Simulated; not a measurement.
# TiGe (model cell, started as wurtzite): vibrational entropy S against temperature, fitted and tested on a withheld row

System: TiGe (model cell, started as wurtzite), 2 Ti and 2 Ge in the cell, space group P6_3/mmc. Cell as run: a = 4.449, b = 4.449, c = 5.064 Å, angles 90.0, 90.0, 120.0°, 4 atoms. From the study “TiGe (model cell, started as wurtzite): from the cell to its phonons”.

Method: DFT PBE, scalar-relativistic, plane waves, PAW. Settings shared by all rows: cutoff 420 eV, 10×10×8 k-mesh, 2×2×2 q-mesh, Methfessel-Paxton occupations, smearing width 0.15 eV. The program's warnings: phonon interpolation lacks quadrupole term. The q mesh stands for a supercell only 8.9 Å across, so branches between the solved wavevectors are rough. The starting cell was built on a prototype and not taken from a measurement, so the phase need not exist. These are harmonic frequencies at zero temperature: anharmonic shifts, linewidths and thermal expansion are left out.

Harmonic thermodynamic functions per atom, from the density of states. Interpolated from a 2×2×2 q mesh, rough between the solved points.

The table, with one value held back:

| temperature (K) | vibrational entropy S (J/mol-atom/K) |
| --- | --- |
| 0 | 0.00 |
| 50 | 3.55 |
| 100 | 10.26 |
| 200 | 22.56 |
| 300 | 31.51 |
| 400 | 38.26 |
| 500 | 43.62 |
| 600 | ? |
| 700 | 51.83 |
| 800 | 55.11 |
| 900 | 58.02 |
| 1000 | 60.63 |

Q: Fit the rows given and predict the vibrational entropy S at temperature = 600 K.

**Law.** At high temperature the harmonic entropy is S = 3R [ln(T/θ₀) + 1] + b/T², with kθ₀ the geometric mean of ħω, so S − 3R ln T is a straight line in 1/T² (3R = 24.943 J/(mol K), T in K). Only rows from 300 K up are used. In symbols, S − 3R ln T = c0 + c1 (10⁴/T²), with vibrational entropy S in J/mol-atom/K.

**Fit.** Least squares on 7 rows: the means are 0.0388556 for 10⁴/T² and -111.411 for S − 3R ln T; the sums about the means are Sxx = 0.00819644 and Sxy = 0.0743053. So c1 = Sxy/Sxx = 9.0656 and c0 = -111.411 − c1 × 0.0388556 = -111.763.

| temperature (K) | 10⁴/T² | S − 3R ln T | computed | fit | computed − fit |
| --- | --- | --- | --- | --- | --- |
| 300 | 0.11111 | -110.7617 | 31.51 | 31.516 | -0.006 |
| 400 | 0.0625 | -111.1875 | 38.26 | 38.251 | 0.009 |
| 500 | 0.04 | -111.3935 | 43.62 | 43.613 | 0.007 |
| 700 | 0.020408 | -111.5762 | 51.83 | 51.828 | 0.002 |
| 800 | 0.015625 | -111.6269 | 55.11 | 55.116 | -0.006 |
| 900 | 0.012346 | -111.6549 | 58.02 | 58.024 | -0.004 |
| 1000 | 0.01 | -111.6729 | 60.63 | 60.631 | -0.001 |

The intercept is 3R (1 − ln θ₀), so θ₀ = exp(1 − c0/3R) = 240 K, or 167 cm⁻¹.

**Prediction.** At temperature = 600 K, 10⁴/T² = 0.027778, the fit gives S − 3R ln T = -111.5112, so the law predicts 48.050 J/mol-atom/K. The computed value is 48.05 J/mol-atom/K, within one unit of its last digit of the prediction. The row lies between fitted rows, so this is an interpolation.

Run time: 2.3 min on 4 threads of AMD EPYC 9R45 (Zen 5), shared host (DFPT phonons, PBE, TiGe, 4 atoms, k-mesh 10×10×8, cutoff 420 eV, q-mesh 2×2×2).

[Hosts, paths, dates, database ids (printed as entryN), source tags and the programs' standing remarks are cut or masked in the printed files.]
